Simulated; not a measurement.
## Na2Y (built on the sites of a database entry of LuAg2): phonon inputs changed

Wanted: the effect of changed and faulty phonon settings on Na2Y (built on the sites of a database entry of LuAg2).

Method: DFT PBE+D3(BJ), scalar-relativistic, plane waves, PAW.

The structure was built from a prototype and need not be the compound's stable phase.

## 1. Set-up

Symmetry: I4/mmm, No. 139, tetragonal system. Conventional cell: a = 3.343 Å, b = 3.343 Å, c = 17.192 Å, α = 90.00°, β = 90.00°, γ = 90.00°. Nearest to Y lie 4 Y at 3.34 Å and 8 Na at 3.70 Å. Nearest to Na lie 8 Na at 3.34 to 3.74 Å and 4 Y at 3.70 Å. Farther neighbours are not listed.

## 2. Modes at Γ

The cell comes from relaxations at this level that are not shown. The zone centre is the only wavevector solved here; it holds the modes that light can see, as far as symmetry allows. No field response is asked, since the mesh shows no gap.

input.yaml

```yaml
crystal:
  lattice:
    - [-1.6716153836, 1.6716153836, 8.5959567681]
    - [1.6716153836, -1.6716153836, 8.5959567681]
    - [1.6716153836, 1.6716153836, -8.5959567681]
  atoms:
    - { symbol: "Y", position: [0.0, 0.0, 0.0] }
    - { symbol: Na, position: [0.6657406143, 0.6657406143, 0.0] }
    - { symbol: Na, position: [0.3342593857, 0.3342593857, 0.0] }
kpoints:
  mp_grid: { grid: [20, 20, 20] }
hamiltonian:
  xc: pbe
  dispersion: d3bj
scf:
  occupations: { method: methfessel_paxton, width: 0.2 }
output:
  eigenvalues: true
phonons:
  method: dfpt
```

The run is started by

```console
$ dft run input.yaml --threads 8 --pin off --max-ram 14336MiB --backend cpu --events-out ev --progress --plain --runs-dir out
```

Numbers of over 12 decimals in the logs are rounded to 6 here.

The log of the run:

```text
zone centre: on kpoints.mp_grid the ground state, and the responses unless they are solved on pairs of k-points, stand on 1166 of the mesh's 8000 k-points, reduced under 4 symmetry operations, with k and −k counted as one. Each operation leaves every solved displacement unchanged or reverses it
Engine: dft, aarch64-unknown-linux-gnu
Pseudopotentials: kind: paw
Pseudopotential: Y, paw, valence charge 11, recommended cutoff 420 eV (normal), Y.paw
Pseudopotential: Na, paw, valence charge 9, recommended cutoff 420 eV (normal), Na.paw
Functional definition: PBE
  parameter kappa = 0.804
  parameter beta = 0.066725
  exchange = pbe_x(kappa = kappa, mu = beta*pi^2/3)
  correlation = pbe_c(beta = beta)
Crystal: 3 atoms, lattice volume = 96.079 Å³
Basis set: ecut = 420 eV, 1873 PW (Γ), exchange–correlation on 120×120×120 points (8 copies of the dense FFT grid, shifted against one another)
Bands: 19, of which v1, the nominal top of the filled ones, is band 15 counted from 1 (14 counted from 0)
Symmetry: 16 space group operations
k-points: 1166 of 8000 (irreducible under 4 space group operations, time reversal used)
Non-local potential: Y, projectors of the file, l = 0: 3, l = 1: 2, l = 2: 2, l = 3: 1
Non-local potential: Na, projectors of the file, l = 0: 3, l = 1: 2, l = 2: 1
PAW form: soft (Blöchl's): semilocal exchange-correlation on the pseudo side does not see the compensation charge
PAW one-centre angular grid: Y, 590 points (default); XC on 64 Gauss nodes
PAW one-centre angular grid: Na, 110 points (default); XC on 64 Gauss nodes
Initial density: superposition of atomic densities (neutral atoms: chi_scale 0, normalization atom), corrected by the library's trained network
Initial wavefunctions: pseudopotential atomic-orbital guess
Functional: x = pbe(κ = 0.804, μ = 0.219515), c = pbe(β = 0.066725)
SCF iter   1: F=—  HF=-6821.487870 eV  |F-HF|=—  |Δ(HF+E_count)|=         —  Δρ=3.78e-3  dr2=8.86e-2  ethr=1.77e-3  ⟨swp⟩=4.7  Hψ=86278  notcnv=0
preconditioner: auto → Kerker (q_TF=auto, 2.235 Å⁻¹)  [metal: Δε(μ)=0.003 eV  Ē_g=2.890 eV  σ=0.200 eV  W_gap=0.01  n_scr=22 (ndim 8)  ℏωp=8.5 eV  f_vac=0.000  D(μ)=2.98/eV (n_scr^D=22)]
SCF iter   2: F=—  HF=-6821.481945 eV  |F-HF|=—  |Δ(HF+E_count)|=   5.93e-3  S|Δr|=    0.00e0  Δρ=2.07e-3  dr2=2.84e-2  ethr=3.05e-4  ⟨swp⟩=1.0  Hψ=31482  notcnv=0
SCF iter   3: F=—  HF=-6821.479685 eV  |F-HF|=—  |Δ(HF+E_count)|=   2.26e-3  S|Δr|=    0.00e0  Δρ=4.13e-4  dr2=5.16e-4  ethr=9.78e-5  ⟨swp⟩=1.3  Hψ=22561  notcnv=0
SCF iter   4: F=—  HF=-6821.479617 eV  |F-HF|=—  |Δ(HF+E_count)|=   6.81e-5  S|Δr|=    0.00e0  Δρ=2.47e-4  dr2=6.72e-5  ethr=1.78e-6  ⟨swp⟩=2.2  Hψ=35411  notcnv=0
SCF iter   5: F=—  HF=-6821.479595 eV  |F-HF|=—  |Δ(HF+E_count)|=   2.23e-5  S|Δr|=    0.00e0  Δρ=6.14e-5  dr2=6.89e-6  ethr=2.32e-7  ⟨swp⟩=2.0  Hψ=32828  notcnv=0
SCF iter   6: F=—  HF=-6821.479592 eV  |F-HF|=—  |Δ(HF+E_count)|=   3.38e-6  S|Δr|=    0.00e0  Δρ=2.06e-5  dr2=9.25e-7  ethr=2.38e-8  ⟨swp⟩=2.4  Hψ=33594  notcnv=0
SCF iter   7: F=—  HF=-6821.479609 eV  |F-HF|=—  |Δ(HF+E_count)|=   1.71e-5  S|Δr|=    0.00e0  Δρ=5.97e-6  dr2=7.90e-8  ethr=3.19e-9  ⟨swp⟩=2.3  Hψ=27713  notcnv=0
SCF iter   8: F=—  HF=-6821.479609 eV  |F-HF|=—  |Δ(HF+E_count)|=   1.02e-8  S|Δr|=    0.00e0  Δρ=1.30e-6  dr2=2.62e-9  ethr=2.72e-10  ⟨swp⟩=2.1  Hψ=25258  notcnv=0
SCF iter   9: F=—  HF=-6821.479609 eV  |F-HF|=—  |Δ(HF+E_count)|=  1.65e-10  S|Δr|=    0.00e0  Δρ=3.65e-7  dr2=2.11e-10  ethr=9.04e-12  ⟨swp⟩=2.4  Hψ=36662  notcnv=0
SCF iter  10: F=—  HF=-6821.479609 eV  |F-HF|=—  |Δ(HF+E_count)|=  2.18e-11  S|Δr|=    0.00e0  Δρ=9.25e-8  dr2=1.32e-11  ethr=1.00e-12  ⟨swp⟩=1.6  Hψ=23709  notcnv=0
SCF iter  11: F=-6821.479609 eV  HF=-6821.479609 eV  |F-HF|=9.09e-13  |Δ(HF+E_count)|=  4.55e-12  S|Δr|=    0.00e0  Δρ=2.51e-8  dr2=8.87e-13  ethr=1.00e-12  ⟨swp⟩=5.1  Hψ=82264  notcnv=0
the search or the solves at the SCF's close seem to have found levels that the self-consistency loop had missed (the run counts 6). By its estimate they hold under 1e-12 electrons; where the run keeps them, the occupations were computed again with them
SCF 1 converged in 11 iterations: F = -6821.479609 eV  dr2 = 8.87e-13
  greatest PAW one-centre occupation: 0.999 electrons in one spin orbital (limit 2), on the Na atom at site 2 (counted from 0), in its partial waves of l = 0
DFPT response loops at Γ: preconditioner auto → Kerker (q_TF=auto, 2.235 Å⁻¹) (partly filled bands, converged f_vac=0.000); β = 1.00, the filter's whole step (`scf.mixing.beta` (0.50) is not read by the response loops under this deck's `scf.mixing.preconditioner`; to damp them name `kerker` or `kerker_dos`, under which they read `scf.mixing.beta`, and type it under 1.00, their step now; both keys bind the ground state too); Broyden in place of MSR1
SCF converged after 11 iterations
Stability not checked: this state was not tested for a lower state beside it, because cold or Methfessel-Paxton smearing, or corrected tetrahedra, fill the levels in a way that the test cannot read (fill_not_monotonic; see scf.lower_state_search)
Free energy (F): -6821.479609 eV
Harris-Foulkes:  -6821.479609 eV  (|F-HF|=9.09e-13)
Internal energy: -6821.476145 eV  (E = F + TS)
E sigma→0 (E₀):  -6821.478743 eV
Entropy (-TS):   -0.003464 eV (-1.155 meV/atom)
Fermi energy:    4.857858 eV
--- Per-component energies (eV) ---
  E_band       = -595.396526
  E_kinetic    = 545.378670
  E_local      = -3433.457869  (includes V_loc(G=0)·N_el)
  E_nonlocal   = 281.011743
  E_hartree    = 1220.931149
  E_xc         = -249.741032
  E_vxc        = -297.226672  (∫ρ·V_xc dr)
  E_paw        = -3351.687913  (= ΣΔE_a)
  E_vpaw       = -132.964650  (= ΣTr[D̂ρ^β])
  E_aug_tail   = -0.000062  (compensation charges beyond the density's cutoff)
  E_ewald      = -1833.244292
  E_disp       = -0.666539  (pairwise vdW)
  E_smearing   = -0.003464  (= −TS)
  E_closure    = -0.000000  (closes the sum)
  Σ components = -6821.479609   (vs F -6821.479609, Δ=0.00e0)
--- Band table (eV; the first three rows and the last of 1166) ---
  k-point 0: bands = [... 11 lower, -17.9959, 0.7395, 2.6737, 3.2590, 4.5533, 5.5394, 8.2531, 8.2531]
  k-point 1: bands = [... 11 lower, -18.0082, 0.8246, 2.7559, 3.2996, 4.6195, 5.5873, 8.0410, 8.1347]
  k-point 2: bands = [... 11 lower, -18.0435, 1.0745, 2.9997, 3.4180, 4.8159, 5.7272, 7.7323, 7.8170]
  k-point 1165: bands = [... 11 lower, -17.9959, 0.9999, 1.7804, 4.1674, 4.5530, 5.4828, 8.2542, 8.2542]
--- Phonons (Γ-DFPT): 4 representative perturbations + reference, on 1166 of 8000 k-points (Σ response iterations 12) ---
  k mesh reduced under 4 symmetry operations, with k and −k counted as one. Each operation leaves every solved displacement unchanged or reverses it
  ASR residual: 1.711e-5 → 0.000e0 eV/Å²; symmetrization residual: 5.090e-6 eV/Å²
  pairwise dispersion correction: d3bj (s6 = 1.0, s8 = 0.7875, a1 = 0.4289, a2_bohr = 4.4407), with the weights of each atom's references fixed at the reference crystal's, and the forces and stress that the weights' published response gives there kept as a pressure on the atom's counted neighbours (hamiltonian.dispersion)
  ASR residual per site (eV/Å²): 1.02e-5 1.71e-5 1.71e-5
  Γ frequencies (cm⁻¹): 0.00 0.00 0.00 80.67 80.67 84.58 84.58 137.02 146.69
  non-analytic LO–TO correction: not included (Born effective charges unavailable; polar crystals: no LO–TO splitting at Γ)
```

Elapsed: 3.9 min, on 8 threads of Arm Neoverse V2, shared host; peak memory 5.6 GiB; 29 min of CPU time.

This step gave:

| Property | Result |
| --- | --- |
| volume per atom | 32.03 Å³ |
| gap on the k-mesh | 0 eV |
| sum-rule residual before enforcement | 1.71e-5 eV/Å² |
| point group | 4/mmm |
| highest optical mode at the zone centre (no LO-TO term) | 146.7 cm⁻¹ |
| lowest optical zone-centre mode | 80.67 cm⁻¹ |

Patterns of degenerate modes are one choice out of their space. Modes at Γ, with each element's share of the kinetic energy:

```tsv
mode	frequency (cm⁻¹)	symmetry	Y %	Na %
1	0.0	acoustic	66	34
2	0.0	acoustic	66	34
3	0.0	acoustic	66	34
4	80.7	Eu	34	66
5	80.7	Eu	34	66
6	84.6	Eg	0	100
7	84.6	Eg	0	100
8	137.0	A2u	34	66
9	146.7	A1g	0	100
```

Displacements in mode 5 (80.7 cm⁻¹), the largest set to 1:
```
Y1   0.52  0.00  0.00
Na2 -1.00  0.00  0.00
Na3 -1.00  0.00  0.00
```

Displacements in mode 7 (84.6 cm⁻¹), the largest set to 1:
```
Y1   0.00  0.00  0.00
Na2  1.00 -0.09  0.00
Na3 -1.00  0.09  0.00
```

Before it was imposed, the acoustic sum rule was missed by 1.7e-5 eV/Å². Small misses are needed for a sound result but don't prove that mesh and cutoff are converged. The lowest optical mode is real, 80.7 cm⁻¹.

## 3. Test: Anderson mixing at beta 1.5

The change under test: Anderson mixing at beta 1.5. Strong mixing can keep the SCF from settling. Against the base run the input also has a cap on SCF iterations.

Edit input.yaml of step 2 so:

```diff
@@ -16,2 +16,4 @@
   occupations: { method: methfessel_paxton, width: 0.2 }
+  max_iter: 70
+  mixing: { algorithm: anderson, beta: 1.5, ndim: 1, preconditioner: none }
 output:
```

The log of the run:

```text
Error: invalid value for `scf.mixing.beta`: must be finite and in (0, 1]; got 1.5
```

It took 0.02 s on 8 threads; peak memory 0.031 GiB.

The input was rejected at the start.

The program's message: “Error: invalid value for `scf.mixing.beta`: must be finite and in (0, 1]; got 1.5”

The fault put into the input: mixing far too strong.

## 4. Test: coarser exchange-correlation grid

The change under test: coarser exchange-correlation grid. A coarse grid for exchange and correlation breaks translation symmetry slightly, which shows in the acoustic modes. Against the base run the input also has a 2×2×2 q mesh.

input.yaml, the sections that differ from step 3:

```yaml
scf:
  occupations: { method: methfessel_paxton, width: 0.2 }
phonons:
  method: dfpt
  qmesh: [2, 2, 2]
  temperatures: { t_max: 1000, t_step: 50 }
  qpath:
    path:
      - [[0.0, 0.0, 0.0], [0.0, 0.0, 0.5], [0.25, 0.25, 0.25], [0.0, 0.5, 0.0], [0.0, 0.0, 0.0], [0.5, 0.5, -0.5], [0.25945419, 0.74054581, -0.25945419]]
      - [[-0.25945419, 0.25945419, 0.25945419], [0.0, 0.0, 0.0]]
      - [[0.0, 0.0, 0.5], [-0.01890838, 0.01890838, 0.5]]
      - [[0.5, 0.5, -0.01890838], [0.5, 0.5, -0.5]]
    npoints: 10
basis:
  xc_grid: 1
# crystal, kpoints, hamiltonian, output: as in step 3
```

The log of the run:

```text
[... 9 set-up lines as in the run before ...]
Crystal: 3 atoms, lattice volume = 96.079 Å³
Basis set: ecut = 420 eV, 1873 PW (Γ)
Bands: 19, of which v1, the nominal top of the filled ones, is band 15 counted from 1 (14 counted from 0)
[... 1 set-up line as in the run before ...]
k-points: 641 of 8000
[... 8 set-up lines as in the run before ...]
SCF iter   1: F=—  HF=-6821.487853 eV  |F-HF|=—  |Δ(HF+E_count)|=         —  Δρ=3.78e-3  dr2=8.85e-2  ethr=1.77e-3  ⟨swp⟩=4.7  Hψ=47575  notcnv=0
preconditioner: auto → Kerker (q_TF=auto, 2.235 Å⁻¹)  [metal: Δε(μ)=0.002 eV  Ē_g=2.890 eV  σ=0.200 eV  W_gap=0.01  n_scr=22 (ndim 8)  ℏωp=8.5 eV  f_vac=0.000  D(μ)=2.98/eV (n_scr^D=22)]
SCF iter   2: F=—  HF=-6821.481959 eV  |F-HF|=—  |Δ(HF+E_count)|=   5.89e-3  S|Δr|=    0.00e0  Δρ=2.07e-3  dr2=2.84e-2  ethr=3.05e-4  ⟨swp⟩=1.0  Hψ=17307  notcnv=0
SCF iter   3: F=—  HF=-6821.479673 eV  |F-HF|=—  |Δ(HF+E_count)|=   2.29e-3  S|Δr|=    0.00e0  Δρ=4.05e-4  dr2=5.13e-4  ethr=9.78e-5  ⟨swp⟩=1.3  Hψ=12400  notcnv=0
SCF iter   4: F=—  HF=-6821.479606 eV  |F-HF|=—  |Δ(HF+E_count)|=   6.71e-5  S|Δr|=    0.00e0  Δρ=2.31e-4  dr2=5.90e-5  ethr=1.77e-6  ⟨swp⟩=2.8  Hψ=21779  notcnv=0
SCF iter   5: F=—  HF=-6821.479586 eV  |F-HF|=—  |Δ(HF+E_count)|=   1.94e-5  S|Δr|=    0.00e0  Δρ=5.89e-5  dr2=6.65e-6  ethr=2.04e-7  ⟨swp⟩=2.0  Hψ=18047  notcnv=0
SCF iter   6: F=—  HF=-6821.479583 eV  |F-HF|=—  |Δ(HF+E_count)|=   2.95e-6  S|Δr|=    0.00e0  Δρ=1.95e-5  dr2=8.78e-7  ethr=2.29e-8  ⟨swp⟩=2.4  Hψ=16012  notcnv=0
SCF iter   7: F=—  HF=-6821.479600 eV  |F-HF|=—  |Δ(HF+E_count)|=   1.67e-5  S|Δr|=    0.00e0  Δρ=5.87e-6  dr2=7.58e-8  ethr=3.03e-9  ⟨swp⟩=2.1  Hψ=13752  notcnv=0
SCF iter   8: F=—  HF=-6821.479600 eV  |F-HF|=—  |Δ(HF+E_count)|=   9.39e-9  S|Δr|=    0.00e0  Δρ=1.29e-6  dr2=2.53e-9  ethr=2.61e-10  ⟨swp⟩=2.1  Hψ=14167  notcnv=0
SCF iter   9: F=—  HF=-6821.479600 eV  |F-HF|=—  |Δ(HF+E_count)|=  2.23e-10  S|Δr|=    0.00e0  Δρ=3.49e-7  dr2=2.01e-10  ethr=8.72e-12  ⟨swp⟩=2.3  Hψ=20112  notcnv=0
SCF iter  10: F=—  HF=-6821.479600 eV  |F-HF|=—  |Δ(HF+E_count)|=  2.46e-11  S|Δr|=    0.00e0  Δρ=9.16e-8  dr2=1.28e-11  ethr=1.00e-12  ⟨swp⟩=1.4  Hψ=12444  notcnv=0
SCF iter  11: F=-6821.479600 eV  HF=-6821.479600 eV  |F-HF|=1.82e-12  |Δ(HF+E_count)|=  3.64e-12  S|Δr|=    0.00e0  Δρ=2.53e-8  dr2=8.98e-13  ethr=1.00e-12  ⟨swp⟩=5.1  Hψ=45199  notcnv=0
the search or the solves at the SCF's close seem to have found levels that the self-consistency loop had missed (the run counts 3). By its estimate they hold under 1e-12 electrons; where the run keeps them, the occupations were computed again with them
SCF 1 converged in 11 iterations: F = -6821.479600 eV  dr2 = 8.98e-13
[...]
phonons: the bands overlap, so this run is a metal and interpolates without the dipole-dipole term. If the crystal is really an insulator or semiconductor, its LO-TO splitting is missing
NSCF: frozen V_eff on 641 k-points
NSCF: frozen V_eff on 1166 k-points
DFPT response loops at q = (0, 0, 0) (fractional): preconditioner auto → Kerker (q_TF=auto, 2.235 Å⁻¹) (partly filled bands, converged f_vac=0.000); β = 1.00, the filter's whole step (`scf.mixing.beta` (0.50) is not read by the response loops under this deck's `scf.mixing.preconditioner`; to damp them name `kerker` or `kerker_dos`, under which they read `scf.mixing.beta`, and type it under 1.00, their step now; both keys bind the ground state too); Broyden in place of MSR1
NSCF: frozen V_eff on 4224 k-points
DFPT response loops at q = (0, 0, -0.5) (fractional): mixed as the last ones told, above
```

Wall time 9 min (8 threads); peak memory 7.7 GiB.

The run was cut off at the time limit after its SCF cycle had converged; no result of it is taken.

The program's message: “Warning: RAYON_”

## 5. Results

* highest optical mode at the zone centre (no LO-TO term), base: 147 cm⁻¹
* lowest optical zone-centre mode, base: 80.7 cm⁻¹

**Reading.** With Anderson mixing at beta 1.5 the run was refused at the start: mixing far too strong. With coarser exchange-correlation grid the run was stopped at its time limit after 538 s, which says nothing on the setting. With no gap, or one that is small against the smearing, the frequencies hang on the k mesh and the smearing, most of all near Kohn anomalies. The phonon runs are without spin polarisation, although the cell has an odd electron count. In the phonons the program treats the change of the C6 weights of the dispersion term with coordination only in part. The starting cell was built on a prototype and not taken from a measurement, so the phase need not exist. These are harmonic frequencies at zero temperature: anharmonic shifts, linewidths and thermal expansion are left out.

[Logs are printed without paths, hosts, clocks, repeated set-up lines and the standing remarks that a program may print on its own settings, such as how far it seeks lower states.]

[Hosts, paths, dates, database ids (printed as entryN), source tags and the programs' standing remarks are cut or masked in the printed files.]
